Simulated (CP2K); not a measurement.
# Inner-shell spectrum of pyridazine, part 2 of 2

Wanted: line positions and strengths at the N K edge of pyridazine.

CP2K 2026.2; core excitations of pyridazine by linear-response TDDFT with core-valence separation.

So far. Step 4 (GW2X correction, N K edge): Against PBEh(45%) in aug-cc-pVDZ, the leading line moves by +4.91 eV, to 399.79 eV. Step 5 (Another functional, N K edge): Against PBEh(45%) in aug-cc-pVDZ, the leading line moves by -15.32 eV, to 379.56 eV; the strength of N4's goes from 0.0556 to 0.0152, so the two may not be the same state. The next line of N4 over the strength cut lies 0.46 eV higher, against 5.88.

## Step 6: Another basis, N K edge

Level of this step: core excitations by linear-response TDDFT with core-valence separation, all-electron GAPW, PBEh(45%) (CP2K).

Changed: basis from aug-cc-pVDZ to pc-1.

run.inp reads:

```
&GLOBAL
  PROJECT mol
  RUN_TYPE ENERGY
  PRINT_LEVEL LOW
  PREFERRED_DIAG_LIBRARY SCALAPACK
&END GLOBAL
&FORCE_EVAL
  &DFT
    BASIS_SET_FILE_NAME EMSL_BASIS_SETS
    POTENTIAL_FILE_NAME POTENTIAL
    AUTO_BASIS RI_XAS MEDIUM
    CHARGE 0
    &MGRID
      CUTOFF 300
      REL_CUTOFF 50
      NGRIDS 5
    &END MGRID
    &QS
      METHOD GAPW
    &END QS
    &POISSON
      PERIODIC NONE
      PSOLVER WAVELET
    &END POISSON
    &SCF
      SCF_GUESS ATOMIC
      EPS_SCF 1.0E-07
      MAX_SCF 60
    &END SCF
    &XC
      &XC_FUNCTIONAL
        &HYB_GGA_XC_PBEH
          _BETA 0.45
        &END HYB_GGA_XC_PBEH
      &END XC_FUNCTIONAL
      &HF
        FRACTION 0.45
        &MEMORY
          MAX_MEMORY 6000
        &END MEMORY
      &END HF
    &END XC
    &XAS_TDP
      &DONOR_STATES
        DEFINE_EXCITED BY_INDEX
        ATOM_LIST 4
        STATE_TYPES 1s
        N_SEARCH 6
        LOCALIZE
      &END DONOR_STATES
      TAMM_DANCOFF T
      N_EXCITED 30
      GRID N 150 200
      &KERNEL
        RI_REGION 3
        &XC_FUNCTIONAL
          &HYB_GGA_XC_PBEH
            _BETA 0.45
          &END HYB_GGA_XC_PBEH
        &END XC_FUNCTIONAL
        &EXACT_EXCHANGE
          FRACTION 0.45
        &END EXACT_EXCHANGE
      &END KERNEL
    &END XAS_TDP
    &LOCALIZE
    &END LOCALIZE
  &END DFT
  &SUBSYS
    &CELL
      ABC 13 13 13
      PERIODIC NONE
    &END CELL
    &TOPOLOGY
      &CENTER_COORDINATES
      &END CENTER_COORDINATES
    &END TOPOLOGY
    &COORD
      C     0.682717    0.820683    0.067119
      C    -0.704443    0.805784    0.054158
      C    -1.321080   -0.445455   -0.043543
      N    -0.649005   -1.606268   -0.125776
      N     0.692075   -1.593549   -0.117769
      C     1.331329   -0.415384   -0.021487
      H     1.251171    1.747186    0.143881
      H    -1.295054    1.719585    0.116913
      H    -2.408248   -0.545436   -0.057112
      H     2.420538   -0.487146   -0.016385
    &END COORD
    &KIND C
      BASIS_SET pc-1
      POTENTIAL ALL
    &END KIND
    &KIND N
      BASIS_SET pc-1
      POTENTIAL ALL
    &END KIND
    &KIND H
      BASIS_SET pc-1
      POTENTIAL ALL
    &END KIND
  &END SUBSYS
&END FORCE_EVAL
```

Started as:

```console
$ OMP_NUM_THREADS=4 cp2k.psmp -i run.inp -o run.out
```

Numbers of over 12 decimals in the logs are rounded to 6 here.

What it wrote:

```text
 [... SCF ...]
 Total energy:                                              -263.929337
 [...]
  # Start of calculations for donor state of type 1s for atom   4 of kind N
    The following localized MO(s) have been associated with the donor state(s)
    based on the overlap with the components of a minimal STO basis:
                                             Spin   MO index     overlap(sum)
                                                1          2          0.99798
    The next best overlap for spin 1 is 0.00000 for MO with index    1
    Mulliken population analysis retricted to the associated MO(s) yields:
                                                  Spin  MO index     charge
                                                     1         2      0.998
    Calculations done:
    First singlet XAS excitation energy (eV):                394.222902
  !===========================================================================!
  !     End of TDDFPT driven X-rays absorption spectroscopy calculations      !
  !===========================================================================!
 ENERGY| Total FORCE_EVAL ( QS ) energy [hartree]           -263.929337
```

Run time: 23 s. Hardware: 4 threads of Arm Neoverse V2, shared host; peak memory 1.4 GiB.

Against PBEh(45%) in aug-cc-pVDZ, the leading line moves by -0.66 eV, to 394.22 eV; the strength of N4's goes from 0.0556 to 0.0583. The next line of N4 over the strength cut lies 6.73 eV higher, against 5.88.

| atom | energy (eV) | states | strength, one atom |
| --- | --- | --- | --- |
| N4 (bonded to C and N), 2 alike | 394.22 | 1 | 0.0583 |
|  | 400.95 | 1 | 0.0020 |
|  | 401.40 | 1 | 0.0193 |
|  | 401.90 | 1 | 0.0078 |

## Step 7: Scalar relativity, N K edge

Changed: relativity from none to ZORA.

run.inp reads:

```
&GLOBAL
  PROJECT mol
  RUN_TYPE ENERGY
  PRINT_LEVEL LOW
  PREFERRED_DIAG_LIBRARY SCALAPACK
&END GLOBAL
&FORCE_EVAL
  &DFT
    BASIS_SET_FILE_NAME EMSL_BASIS_SETS
    POTENTIAL_FILE_NAME POTENTIAL
    AUTO_BASIS RI_XAS MEDIUM
    CHARGE 0
    &MGRID
      CUTOFF 300
      REL_CUTOFF 50
      NGRIDS 5
    &END MGRID
    &QS
      METHOD GAPW
    &END QS
    &POISSON
      PERIODIC NONE
      PSOLVER WAVELET
    &END POISSON
    &SCF
      SCF_GUESS ATOMIC
      EPS_SCF 1.0E-07
      MAX_SCF 60
    &END SCF
    &RELATIVISTIC
      METHOD ZORA
      ZORA_TYPE MP
      TRANSFORMATION ATOM
    &END RELATIVISTIC
    &XC
      &XC_FUNCTIONAL
        &HYB_GGA_XC_PBEH
          _BETA 0.45
        &END HYB_GGA_XC_PBEH
      &END XC_FUNCTIONAL
      &HF
        FRACTION 0.45
        &MEMORY
          MAX_MEMORY 6000
        &END MEMORY
      &END HF
    &END XC
    &XAS_TDP
      &DONOR_STATES
        DEFINE_EXCITED BY_INDEX
        ATOM_LIST 4
        STATE_TYPES 1s
        N_SEARCH 6
        LOCALIZE
      &END DONOR_STATES
      TAMM_DANCOFF T
      N_EXCITED 30
      GRID N 150 200
      &KERNEL
        RI_REGION 3
        &XC_FUNCTIONAL
          &HYB_GGA_XC_PBEH
            _BETA 0.45
          &END HYB_GGA_XC_PBEH
        &END XC_FUNCTIONAL
        &EXACT_EXCHANGE
          FRACTION 0.45
        &END EXACT_EXCHANGE
      &END KERNEL
    &END XAS_TDP
    &LOCALIZE
    &END LOCALIZE
  &END DFT
  &SUBSYS
    &CELL
      ABC 13 13 13
      PERIODIC NONE
    &END CELL
    &TOPOLOGY
      &CENTER_COORDINATES
      &END CENTER_COORDINATES
    &END TOPOLOGY
    &COORD
      C     0.682717    0.820683    0.067119
      C    -0.704443    0.805784    0.054158
      C    -1.321080   -0.445455   -0.043543
      N    -0.649005   -1.606268   -0.125776
      N     0.692075   -1.593549   -0.117769
      C     1.331329   -0.415384   -0.021487
      H     1.251171    1.747186    0.143881
      H    -1.295054    1.719585    0.116913
      H    -2.408248   -0.545436   -0.057112
      H     2.420538   -0.487146   -0.016385
    &END COORD
    &KIND C
      BASIS_SET aug-cc-pVDZ
      POTENTIAL ALL
    &END KIND
    &KIND N
      BASIS_SET aug-cc-pVDZ
      POTENTIAL ALL
    &END KIND
    &KIND H
      BASIS_SET aug-cc-pVDZ
      POTENTIAL ALL
    &END KIND
  &END SUBSYS
&END FORCE_EVAL
```

What it wrote:

```text
 [... SCF ...]
 Total energy:                                              -264.190502
 [...]
  # Start of calculations for donor state of type 1s for atom   4 of kind N
    The following localized MO(s) have been associated with the donor state(s)
    based on the overlap with the components of a minimal STO basis:
                                             Spin   MO index     overlap(sum)
                                                1          2          0.98453
    The next best overlap for spin 1 is 0.00000 for MO with index    1
    Mulliken population analysis retricted to the associated MO(s) yields:
                                                  Spin  MO index     charge
                                                     1         2      0.984
    Calculations done:
    First singlet XAS excitation energy (eV):                395.416491
  !===========================================================================!
  !     End of TDDFPT driven X-rays absorption spectroscopy calculations      !
  !===========================================================================!
 ENERGY| Total FORCE_EVAL ( QS ) energy [hartree]           -264.190502
```

The job ended after 37 s (4 threads; peak memory 2 GiB).

Against PBEh(45%) in aug-cc-pVDZ, the leading line moves by +0.54 eV, to 395.42 eV.

## Step 8: Another input, N K edge

In this try the input is made faulty on purpose, to show what that does.

run.inp reads:

```
&GLOBAL
  PROJECT mol
  RUN_TYPE ENERGY
  PRINT_LEVEL LOW
  PREFERRED_DIAG_LIBRARY SCALAPACK
&END GLOBAL
&FORCE_EVAL
  &DFT
    BASIS_SET_FILE_NAME EMSL_BASIS_SETS
    POTENTIAL_FILE_NAME POTENTIAL
    AUTO_BASIS RI_XAS MEDIUM
    CHARGE 0
    &MGRID
      CUTOFF 60
      REL_CUTOFF 50
      NGRIDS 5
    &END MGRID
    &QS
      METHOD GAPW
    &END QS
    &POISSON
      PERIODIC NONE
      PSOLVER WAVELET
    &END POISSON
    &SCF
      SCF_GUESS ATOMIC
      EPS_SCF 1.0E-07
      MAX_SCF 60
    &END SCF
    &XC
      &XC_FUNCTIONAL
        &HYB_GGA_XC_PBEH
          _BETA 0.45
        &END HYB_GGA_XC_PBEH
      &END XC_FUNCTIONAL
      &HF
        FRACTION 0.45
        &MEMORY
          MAX_MEMORY 6000
        &END MEMORY
      &END HF
    &END XC
    &XAS_TDP
      &DONOR_STATES
        DEFINE_EXCITED BY_INDEX
        ATOM_LIST 4
        STATE_TYPES 1s
        N_SEARCH 6
        LOCALIZE
      &END DONOR_STATES
      TAMM_DANCOFF T
      N_EXCITED 30
      GRID N 150 200
      &KERNEL
        RI_REGION 3
        &XC_FUNCTIONAL
          &HYB_GGA_XC_PBEH
            _BETA 0.45
          &END HYB_GGA_XC_PBEH
        &END XC_FUNCTIONAL
        &EXACT_EXCHANGE
          FRACTION 0.45
        &END EXACT_EXCHANGE
      &END KERNEL
    &END XAS_TDP
    &LOCALIZE
    &END LOCALIZE
  &END DFT
  &SUBSYS
    &CELL
      ABC 13 13 13
      PERIODIC NONE
    &END CELL
    &TOPOLOGY
      &CENTER_COORDINATES
      &END CENTER_COORDINATES
    &END TOPOLOGY
    &COORD
      C     0.682717    0.820683    0.067119
      C    -0.704443    0.805784    0.054158
      C    -1.321080   -0.445455   -0.043543
      N    -0.649005   -1.606268   -0.125776
      N     0.692075   -1.593549   -0.117769
      C     1.331329   -0.415384   -0.021487
      H     1.251171    1.747186    0.143881
      H    -1.295054    1.719585    0.116913
      H    -2.408248   -0.545436   -0.057112
      H     2.420538   -0.487146   -0.016385
    &END COORD
    &KIND C
      BASIS_SET aug-cc-pVDZ
      POTENTIAL ALL
    &END KIND
    &KIND N
      BASIS_SET aug-cc-pVDZ
      POTENTIAL ALL
    &END KIND
    &KIND H
      BASIS_SET aug-cc-pVDZ
      POTENTIAL ALL
    &END KIND
  &END SUBSYS
&END FORCE_EVAL
```

What it wrote:

```text
 [... SCF ...]
 Total energy:                                              -266.879795
 [...]
  # Start of calculations for donor state of type 1s for atom   4 of kind N
    The following localized MO(s) have been associated with the donor state(s)
    based on the overlap with the components of a minimal STO basis:
                                             Spin   MO index     overlap(sum)
                                                1          1          0.99301
    The next best overlap for spin 1 is 0.00000 for MO with index    1
    Mulliken population analysis retricted to the associated MO(s) yields:
                                                  Spin  MO index     charge
                                                     1         1      0.993
    Calculations done:
    First singlet XAS excitation energy (eV):                392.876366
  !===========================================================================!
  !     End of TDDFPT driven X-rays absorption spectroscopy calculations      !
  !===========================================================================!
 ENERGY| Total FORCE_EVAL ( QS ) energy [hartree]           -266.879795
```

It took 18 s on 4 threads; peak memory 1.3 GiB.

The input has a fault: the plane-wave cutoff is far too low. Against PBEh(45%) in aug-cc-pVDZ, the leading line moves by -2.00 eV, to 392.88 eV. The next line of N4 over the strength cut lies 5.65 eV higher, against 5.88.

```csv
atom,energy (eV),states,"strength, one atom"
"N4 (bonded to C and N), 2 alike",392.88,1,0.0551
,398.53,1,0.0016
,399.32,1,0.0018
,400.17,1,0.0086
```

## Step 9: The N K edge level by level

```
           level  exact exchange (%)  N4 (eV)
             PBE                   0   379.56
       PBEh(45%)                  45   394.88
PBEh(45%) + GW2X                  45   399.79
```

Leading lines.

## Step 10: What came out

| Item | Value |
| --- | --- |
| N 1s ionisation energy, PBEh(45%) + GW2X | N4 406.58 eV |
| N K edge, leading lines, PBEh(45%) + GW2X | N4 399.79 eV |

**Reading.** ZORA raises the N K line by 0.54 eV in this basis. At the N K edge the leading line of N4 moves from 379.6 eV (PBE) to 394.9 eV (PBEh(45%)); with GW2X it lies at 399.8 eV (PBEh(45%)). Lines are vertical, at one geometry, with no vibrational structure. GW2X ionisation energies and lines can be off by 1 to 2 eV either way, and a good line position may hide errors that cancel. These values hold no scalar relativity, about 0.2 eV for N 1s. Rydberg lines, and the discretised continuum above threshold, depend on the basis and the box.

[Banner, clock and machine lines of the logs are left out without a mark of their own.]

[Logs are printed without paths, hosts, clocks, repeated set-up lines and the standing remarks that a program may print on its own settings, such as how far it seeks lower states.]

[Hosts, paths, dates, database ids (printed as entryN), source tags and the programs' standing remarks are cut or masked in the printed files.]
